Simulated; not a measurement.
# Σ3 (111) boundary in fcc Au: structure and resistance

Wanted: what the Σ3 (111) boundary in fcc Au costs an interconnect.

Method: plane-wave DFT, LDA, PAW files; relaxation of a bicrystal slab with its lowest layers held; PAW set soft_1, in the first sound run; inputs show where later runs differ.

**1. Starting point**

The cell holds 8 atoms: 8 Au. Its edges and angles: a = 2.884 Å, b = 2.884 Å, c = 27.482 Å, α = 90.0°, β = 90.0°, γ = 120.0°. It derives from Au. built on the (1 1 1) plane; 1 overlapping atoms removed and the grains opened by 0 Å. Vacuum lies along c.

As a file:

```cif
data_structure
_symmetry_space_group_name_H-M 'P 1'
_symmetry_Int_Tables_number 1
_cell_length_a 2.8838
_cell_length_b 2.8838
_cell_length_c 27.4821
_cell_angle_alpha 90.000
_cell_angle_beta 90.000
_cell_angle_gamma 120.000
_cell_volume 197.92
loop_
_atom_site_label
_atom_site_type_symbol
_atom_site_fract_x
_atom_site_fract_y
_atom_site_fract_z
_atom_site_occupancy
Au1 Au 0.00000 0.00000 0.18194 1
Au2 Au 0.33333 0.66667 0.26761 1
Au3 Au 0.66667 0.33333 0.35329 1
Au4 Au 0.00000 0.00000 0.43897 1
Au5 Au 0.66667 0.33333 0.52464 1
Au6 Au 0.33333 0.66667 0.61032 1
Au7 Au 0.00000 0.00000 0.69600 1
Au8 Au 0.66667 0.33333 0.78168 1
```

**2. Relaxing the bicrystal**

The boundary is built by mirroring the lower grain in the boundary plane and removing any atoms that overlap. A thin bicrystal slab is relaxed first, with the lowest layers held and the upper grain free to shift and open.

input.yaml

```yaml
crystal:
  lattice:
    - [2.8837582304, 0.0, 0.0]
    - [-1.4418791152, 2.4974078859, 0.0]
    - [0.0, 0.0, 27.4820511471]
  atoms:
    - { symbol: Au, position: [0.0, 0.0, 0.1819369294] }
    - { symbol: Au, position: [0.3333333333, 0.6666666667, 0.2676138945] }
    - { symbol: Au, position: [0.6666666667, 0.3333333333, 0.3532908595] }
    - { symbol: Au, position: [0.0, 0.0, 0.4389678245] }
    - { symbol: Au, position: [0.6666666667, 0.3333333333, 0.5246447896] }
    - { symbol: Au, position: [0.3333333333, 0.6666666667, 0.6103217546] }
    - { symbol: Au, position: [0.0, 0.0, 0.6959987197] }
    - { symbol: Au, position: [0.6666666667, 0.3333333333, 0.7816756847] }
kpoints:
  mp_grid: { grid: [9, 9, 1] }
hamiltonian:
  xc: lda
  pseudopotentials: { kind: paw, paw: { folder: soft_1 }, xc_functional: pbe }
scf:
  occupations: { method: fermi_dirac, width: 0.1 }
relax:
  f_tol: 0.03
  max_steps: 80
  constraints: [{ sites: [0, 1] }]
```

The run is started by

```
dft run input.yaml --threads 4 --pin off --max-ram 15360MiB --backend cpu --events-out ev --progress --plain --runs-dir out
```

Numbers of over 12 decimals in the logs are rounded to 6 here.

What it wrote:

```text
Engine: dft, aarch64-unknown-linux-gnu
Pseudopotentials: kind: paw
Pseudopotential: Au, paw, valence charge 19, recommended cutoff 420 eV (normal), soft_1/Au.paw
Functional definition: SPW92
  exchange = slater_x
  correlation = pw_c
Crystal: 8 atoms, lattice volume = 197.924 Å³
Basis set: ecut = 420 eV, 3871 PW (Γ)
Bands: 92, of which v1, the nominal top of the filled ones, is band 76 counted from 1 (75 counted from 0)
Symmetry: 6 space group operations
Space group: P3m1 (ITA 156), of the structure as read, at distance tolerance 5.8e-5 Å
k-points: 12 of 81 (time reversal used)
Non-local potential: Au, projectors of the file, l = 0: 3, l = 1: 2, l = 2: 2, l = 3: 1
PAW form: soft (Blöchl's): semilocal exchange-correlation on the pseudo side does not see the compensation charge
PAW frozen core: Au, regenerated for the run's functional, and the local potential with it (the file was generated under x = pbe(κ = 0.804, μ = 0.219515), c = pbe(β = 0.066725))
PAW one-centre angular grid: Au, 590 points (default); XC on 64 Gauss nodes
Initial density: superposition of atomic densities (neutral atoms: chi_scale 0, normalization atom)
Initial wavefunctions: pseudopotential atomic-orbital guess
Functional: x = slater, c = lda
SCF iter   1: F=—  HF=-102932.881804 eV  |F-HF|=—  |Δ(HF+E_count)|=         —  Δρ=6.34e-2  dr2=1.01e1  ethr=3.10e-3  ⟨swp⟩=6.2  Hψ=4174  notcnv=0  defer=40
preconditioner: auto → LDOS  [metal: Δε(μ)=0.063 eV  Ē_g=9.679 eV  σ=0.100 eV  W_gap=0.15  n_scr=64 (ndim 8)  ℏωp=24.8 eV  f_vac=0.293  D(μ)=2.60/eV (n_scr^D=12)  β→1.0]
SCF iter   2: F=—  HF=-102933.299158 eV  |F-HF|=—  |Δ(HF+E_count)|=   4.17e-1  Δρ=6.97e-2  dr2=9.93e0  ethr=3.10e-3  ⟨swp⟩=3.1  Hψ=2856  notcnv=0  defer=69
SCF iter   3: F=—  HF=-102930.105126 eV  |F-HF|=—  |Δ(HF+E_count)|=    3.19e0  Δρ=3.30e-3  dr2=3.30e-2  ethr=3.10e-3  ⟨swp⟩=2.1  Hψ=2115  notcnv=0  defer=75
SCF iter   4: F=—  HF=-102930.095936 eV  |F-HF|=—  |Δ(HF+E_count)|=   9.19e-3  Δρ=1.86e-3  dr2=2.11e-2  ethr=2.17e-5  ⟨swp⟩=3.0  Hψ=2374  notcnv=0  defer=75
SCF iter   5: F=—  HF=-102930.091813 eV  |F-HF|=—  |Δ(HF+E_count)|=   4.12e-3  Δρ=5.96e-4  dr2=5.26e-4  ethr=1.39e-5  ⟨swp⟩=2.0  Hψ=1567  notcnv=0  defer=75
SCF iter   6: F=—  HF=-102930.091840 eV  |F-HF|=—  |Δ(HF+E_count)|=   2.73e-5  Δρ=1.66e-4  dr2=1.17e-4  ethr=3.46e-7  ⟨swp⟩=3.5  Hψ=2236  notcnv=0  defer=75
SCF iter   7: F=-102930.091817 eV  HF=-102930.091825 eV  |F-HF|=8.67e-6  |Δ(HF+E_count)|=   1.49e-5  Δρ=5.62e-5  dr2=1.01e-5  ethr=1.48e-8  ⟨swp⟩=3.3  Hψ=4181  notcnv=0
SCF 1 converged in 7 iterations: F = -102930.091817 eV  dr2 = 1.01e-5
  greatest PAW one-centre occupation: 1.001 electrons in one spin orbital (limit 2), on the Au atom at site 5 (counted from 0), in its partial waves of l = 0
relax step   1: F+E_penalty+E_count = -102930.09181655 eV  Δ(F+E_penalty+E_count) = +0.000e0 eV  max|allowed force component| = 1.782e-1 eV/Å  Δτ_max = 0.0000 Å  (7 SCF iters, dr2 threshold 2.25e-5 eV, accepted)
Initial density: handed on by an earlier stage of this run
Initial wavefunctions: those handed on with the density
iter 1 solved again at ethr=9.36e-5 eV; its pass at ethr=3.10e-3 eV (dr2=1.42e-1 eV) is discarded
SCF iter   1: F=—  HF=-102930.143480 eV  |F-HF|=—  |Δ(HF+E_count)|=         —  Δρ=7.82e-3  dr2=1.47e-1  ethr=9.36e-5  ⟨swp⟩=1.9  Hψ=4456  notcnv=0  defer=70
preconditioner: auto → LDOS  [metal: Δε(μ)=0.224 eV  Ē_g=10.246 eV  σ=0.100 eV  W_gap=0.48  n_scr=64 (ndim 8)  ℏωp=24.8 eV  f_vac=0.297  D(μ)=1.68/eV (n_scr^D=10)  β→1.0]
SCF iter   2: F=—  HF=-102930.143156 eV  |F-HF|=—  |Δ(HF+E_count)|=   3.24e-4  Δρ=6.22e-3  dr2=1.47e-1  ethr=9.36e-5  ⟨swp⟩=2.8  Hψ=1913  notcnv=0  defer=70
SCF iter   3: F=—  HF=-102930.106543 eV  |F-HF|=—  |Δ(HF+E_count)|=   3.66e-2  Δρ=1.27e-3  dr2=7.64e-3  ethr=9.36e-5  ⟨swp⟩=2.2  Hψ=1766  notcnv=0  defer=72
SCF iter   4: F=—  HF=-102930.105349 eV  |F-HF|=—  |Δ(HF+E_count)|=   1.19e-3  Δρ=3.00e-4  dr2=4.51e-4  ethr=5.03e-6  ⟨swp⟩=2.8  Hψ=1846  notcnv=0  defer=74
SCF iter   5: F=—  HF=-102930.105584 eV  |F-HF|=—  |Δ(HF+E_count)|=   2.35e-4  Δρ=1.11e-4  dr2=8.42e-5  ethr=2.97e-7  ⟨swp⟩=2.6  Hψ=1699  notcnv=0  defer=76
SCF iter   6: F=—  HF=-102930.105569 eV  |F-HF|=—  |Δ(HF+E_count)|=   1.51e-5  Δρ=2.72e-5  dr2=5.38e-6  ethr=5.54e-8  ⟨swp⟩=2.3  Hψ=1579  notcnv=0  defer=76
SCF iter   7: F=-102930.105569 eV  HF=-102930.105569 eV  |F-HF|=3.37e-7  |Δ(HF+E_count)|=   1.55e-7  Δρ=1.09e-5  dr2=4.60e-7  ethr=1.31e-9  ⟨swp⟩=4.9  Hψ=3829  notcnv=0
SCF 2 converged in 7 iterations: F = -102930.105569 eV  dr2 = 4.60e-7
  greatest PAW one-centre occupation: 1.001 electrons in one spin orbital (limit 2), on the Au atom at site 3 (counted from 0), in its partial waves of l = 0
relax step   2: F+E_penalty+E_count = -102930.10556887 eV  Δ(F+E_penalty+E_count) = -1.375e-2 eV  max|allowed force component| = 2.179e-1 eV/Å  Δτ_max = 0.1941 Å  (7 SCF iters, dr2 threshold 1.98e-6 eV, accepted)
SCF iter   1: F=—  HF=-102930.124597 eV  |F-HF|=—  |Δ(HF+E_count)|=         —  Δρ=4.09e-3  dr2=5.55e-2  ethr=2.47e-4  ⟨swp⟩=5.2  Hψ=2728  notcnv=0  defer=77
preconditioner: auto → LDOS  [metal: Δε(μ)=0.221 eV  Ē_g=10.268 eV  σ=0.100 eV  W_gap=0.47  n_scr=64 (ndim 8)  ℏωp=24.8 eV  f_vac=0.298  D(μ)=1.67/eV (n_scr^D=10)  β→1.0]
SCF iter   2: F=—  HF=-102930.119240 eV  |F-HF|=—  |Δ(HF+E_count)|=   5.36e-3  Δρ=2.32e-3  dr2=2.58e-2  ethr=3.65e-5  ⟨swp⟩=2.4  Hψ=2018  notcnv=0  defer=74
SCF iter   3: F=—  HF=-102930.113934 eV  |F-HF|=—  |Δ(HF+E_count)|=   5.31e-3  Δρ=5.14e-4  dr2=8.70e-4  ethr=1.70e-5  ⟨swp⟩=2.6  Hψ=1701  notcnv=0  defer=74
SCF iter   4: F=—  HF=-102930.113993 eV  |F-HF|=—  |Δ(HF+E_count)|=   5.87e-5  Δρ=1.39e-4  dr2=7.87e-5  ethr=5.72e-7  ⟨swp⟩=2.8  Hψ=1997  notcnv=0  defer=74
SCF iter   5: F=—  HF=-102930.113980 eV  |F-HF|=—  |Δ(HF+E_count)|=   1.34e-5  Δρ=3.66e-5  dr2=4.48e-6  ethr=5.18e-8  ⟨swp⟩=2.1  Hψ=1585  notcnv=0  defer=74
SCF iter   6: F=-102930.113978 eV  HF=-102930.113979 eV  |F-HF|=5.76e-7  |Δ(HF+E_count)|=   9.42e-7  Δρ=1.10e-5  dr2=6.63e-7  ethr=1.95e-9  ⟨swp⟩=5.0  Hψ=3991  notcnv=0
SCF 3 converged in 6 iterations: F = -102930.113978 eV  dr2 = 6.63e-7
relax step   3: F+E_penalty+E_count = -102930.11397802 eV  Δ(F+E_penalty+E_count) = -8.409e-3 eV  max|allowed force component| = 1.452e-2 eV/Å  Δτ_max = 0.0783 Å  (6 SCF iters, dr2 threshold 2.97e-6 eV, accepted)
iter 1 solved again at ethr=4.36e-10 eV; its pass at ethr=3.10e-3 eV (dr2=6.63e-7 eV) is discarded
SCF iter   1: F=—  HF=-102930.113979 eV  |F-HF|=—  |Δ(HF+E_count)|=         —  Δρ=1.10e-5  dr2=6.62e-7  ethr=4.36e-10  ⟨swp⟩=1.2  Hψ=2692  notcnv=0  defer=74
preconditioner: auto → LDOS  [metal: Δε(μ)=0.226 eV  Ē_g=10.272 eV  σ=0.100 eV  W_gap=0.48  n_scr=64 (ndim 8)  ℏωp=24.8 eV  f_vac=0.298  D(μ)=1.67/eV (n_scr^D=10)  β→1.0]
SCF iter   2: F=—  HF=-102930.113979 eV  |F-HF|=—  |Δ(HF+E_count)|=   3.11e-7  Δρ=1.61e-5  dr2=1.70e-6  ethr=4.35e-10  ⟨swp⟩=2.1  Hψ=1858  notcnv=0  defer=74  recentre
SCF iter   3: F=-102930.113978 eV  HF=-102930.113978 eV  |F-HF|=1.73e-8  |Δ(HF+E_count)|=   4.28e-7  Δρ=1.61e-6  dr2=2.02e-8  ethr=6.58e-11  ⟨swp⟩=3.5  Hψ=4426  notcnv=0
SCF 4 converged in 3 iterations: F = -102930.113978 eV  dr2 = 2.02e-8
relax step   4: F+E_penalty+E_count = -102930.11397846 eV  Δ(F+E_penalty+E_count) = -4.426e-7 eV  max|allowed force component| = 1.432e-2 eV/Å  Δτ_max = 0.0000 Å  (3 SCF iters, accepted)
SCF converged after 3 iterations
Free energy (F): -102930.113978 eV
Harris-Foulkes:  -102930.113978 eV  (|F-HF|=1.73e-8)
Internal energy: -102930.054975 eV  (E = F + TS)
E sigma→0 (E₀):  -102930.084477 eV
Entropy (-TS):   -0.059003 eV (-7.375 meV/atom)
Fermi energy:    12.167672 eV
--- Per-component energies (eV) ---
  E_band       = -2936.545080
  E_kinetic    = 4625.883268
  E_local      = -156459.971309  (includes V_loc(G=0)·N_el)
  E_nonlocal   = 843.329799
  E_hartree    = 76679.628040
  E_xc         = -1712.256934
  E_vxc        = -2089.183357  (∫ρ·V_xc dr)
  E_paw        = -75583.350382  (= ΣΔE_a)
  E_vpaw       = -3215.856784  (= ΣTr[D̂ρ^β])
  E_aug_tail   = 0.012480  (compensation charges beyond the density's cutoff)
  E_ewald      = 48672.488096
  E_core_change = 4.181967  (= ΣΔE_core)
  E_smearing   = -0.059003  (= −TS)
  E_closure    = -0.000000  (closes the sum)
  Σ components = -102930.113978   (vs F -102930.113978, Δ=0.00e0)
--- Forces (eV/Å), atoms counted from 1 ---
  atom   1  Au     0.00000000     0.00000000     0.16998100
  atom   2  Au     0.00000000     0.00000000    -0.15459619
  atom   3  Au     0.00000000    -0.00000000    -0.01335841
  atom   4  Au     0.00000000    -0.00000000    -0.01140720
  atom   5  Au     0.00000000     0.00000000     0.01432144
  atom   6  Au     0.00000000    -0.00000000    -0.00886095
  atom   7  Au     0.00000000     0.00000000    -0.00603029
  atom   8  Au     0.00000000     0.00000000     0.01014576
  max |Σ_I F_I| component: 1.95e-4 eV/Å
--- Relaxed structure (4 steps of the walk, 4 accepted, 0 SCFs on fresh bases) ---
  F+E_penalty+E_count = -102930.11397846 eV   max|allowed force component| = 1.432e-2 eV/Å
  atoms:
    - { symbol: Au, position: [-2.2551405187698492e-17, -1.8503717076816678e-17, 0.1819369294] }
    - { symbol: Au, position: [0.333333, 0.666667, 0.2676138945] }
    - { symbol: Au, position: [0.666667, 0.333333, 0.351758] }
    - { symbol: Au, position: [-2.4492721792915363e-17, -1.8503717076816678e-17, 0.436216] }
    - { symbol: Au, position: [0.666667, 0.333333, 0.521249] }
    - { symbol: Au, position: [0.333333, 0.666667, 0.605350] }
    - { symbol: Au, position: [-2.7200268838766115e-17, -1.8503717076816675e-17, 0.689408] }
    - { symbol: Au, position: [0.666667, 0.333333, 0.773528] }
```

It took 16 s on 4 threads of Arm Neoverse V1, shared host; peak memory 0.65 GiB; 61 s of CPU time.

The steps of the relaxation:

| step | energy less that of the first step (eV) | largest force component (eV/Å) |
| --- | --- | --- |
| 1 | 0.0000 | 0.1782 |
| 2 | -0.0138 | 0.2179 |
| 3 | -0.0222 | 0.0145 |
| 4 | -0.0222 | 0.0143 |

The run keeps the 6 symmetry operations that it works with, so distortions that break them were not tested.

The atoms that moved most (Å):

| atom | dx | dy | dz | length |
| --- | --- | --- | --- | --- |
| Au8 | 0.000 | 0.000 | -0.224 | 0.224 |
| Au7 | 0.000 | 0.000 | -0.181 | 0.181 |
| Au6 | 0.000 | 0.000 | -0.137 | 0.137 |
| Au5 | 0.000 | 0.000 | -0.093 | 0.093 |
| Au4 | 0.000 | 0.000 | -0.076 | 0.076 |
| Au3 | 0.000 | 0.000 | -0.042 | 0.042 |

This step gave:

```
free energy             : -102930.1140 eV
energy at zero smearing : -102930.0845 eV
Fermi energy            : 12.17 eV
```

The largest force component on a free atom ends at 0.014 eV/Å, under the tolerance of 0.03, after 4 steps.

(Part 1 of 3 ends here.)

[Logs are printed without paths, hosts, clocks, repeated set-up lines and the standing remarks that a program may print on its own settings, such as how far it seeks lower states.]

[Hosts, paths, dates, database ids (printed as entryN), source tags and the programs' standing remarks are cut or masked in the printed files.]
